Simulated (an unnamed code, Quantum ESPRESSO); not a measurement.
**GaSb (111), zinc blende: biaxial strain and the free axis**

A thin film takes the in-plane lattice of its substrate and is free along the normal. How do the free axis and the stress follow the misfit? The strained cell has c along the film normal; unstrained it is a = 4.3219 Å, b = 4.3219 Å, c = 10.5865 Å, α = 90.00°, β = 90.00°, γ = 120.00°, with 6 atoms.

Calculated with the unnamed code, PBEsol, PAW files of the set soft_1, cutoff 600 eV, Fermi–Dirac smearing 0.02 eV, k-mesh 7×7×3, no spin polarisation, no spin-orbit coupling.

Relaxed positions at 0 %:

```csv
atom,x,y,z
Sb,0.0000,0.0000,0.7499
Sb,0.3333,0.6667,0.0832
Sb,0.6667,0.3333,0.4166
Ga,0.0000,0.0000,0.0001
Ga,0.3333,0.6667,0.3334
Ga,0.6667,0.3333,0.6668
```

| ε∥ (%) | a (Å) | c (Å) | ε⊥ (%) | σ (GPa, tension positive) |
| --- | --- | --- | --- | --- |
| −3 | 4.1922 | 10.7348 | 1.401 | −4.03 |
| −2 | 4.2355 | 10.6804 | 0.888 | −2.59 |
| −1 | 4.2787 | 10.6296 | 0.407 | −1.25 |
| 0 | 4.3219 | 10.5767 | −0.092 | −0.08 |
| 2 | 4.4083 | 10.4769 | −1.035 | 2.06 |
| 3 | 4.4516 | 10.4270 | −1.506 | 2.98 |

**Question.** Fit both responses and give the free strain and the stress at +1 %, a row left out above.

Least squares with y = y0 + y1 ε + y2 ε² (ε in %) gives ε⊥ = −0.087 + (−0.4836) ε + (0.0039) ε² and σ = −0.06 + (1.166) ε + (−0.052) ε² GPa. The linear terms put the ratio of free to applied strain at −0.484 and the biaxial modulus at 117 GPa.

At +1 % the free strain comes out as −0.567 %. The run itself gives −0.576 %, so the estimate misses by 0.009 %; the fitted rows themselves lie up to 0.007 % off the law.

The stress comes out as 1.06 GPa. The run itself gives 1.02 GPa, so the estimate misses by 0.04 GPa; the fitted rows themselves lie up to 0.03 GPa off the law.

The negative ε² term means that the crystal stiffens in compression and softens in tension.

The same fit over all rows at other levels or in other programs gives the strain ratio = −0.484 with PBEsol (Quantum ESPRESSO, PseudoDojo) and −0.491 with PBEsol (Quantum ESPRESSO, GBRV).

Measured cost of this study's runs, whether or not they are used above (PBEsol, GaSb), on shared hosts:

| program | run | atoms | k-mesh | cutoff | hardware | runs | wall time |
| --- | --- | --- | --- | --- | --- | --- | --- |
| unnamed code | cell relaxation | 2 | 8×8×8 | 600 eV | 8 threads of Arm Neoverse V1 | 1 | 3.9 s |
| unnamed code | cell relaxation | 6 | 7×7×3 | 600 eV | 8 threads of Arm Neoverse V1 | 2 | 11 to 19 s each |
| unnamed code | cell relaxation and bands | 6 | 7×7×3 | 600 eV | 8 threads of Arm Neoverse V1 | 5 | 23 to 32 s each |

[Logs are printed without paths, hosts, clocks, repeated set-up lines and the standing remarks that a program may print on its own settings, such as how far it seeks lower states.]

[This study's Quantum ESPRESSO runs used version 7.5.]
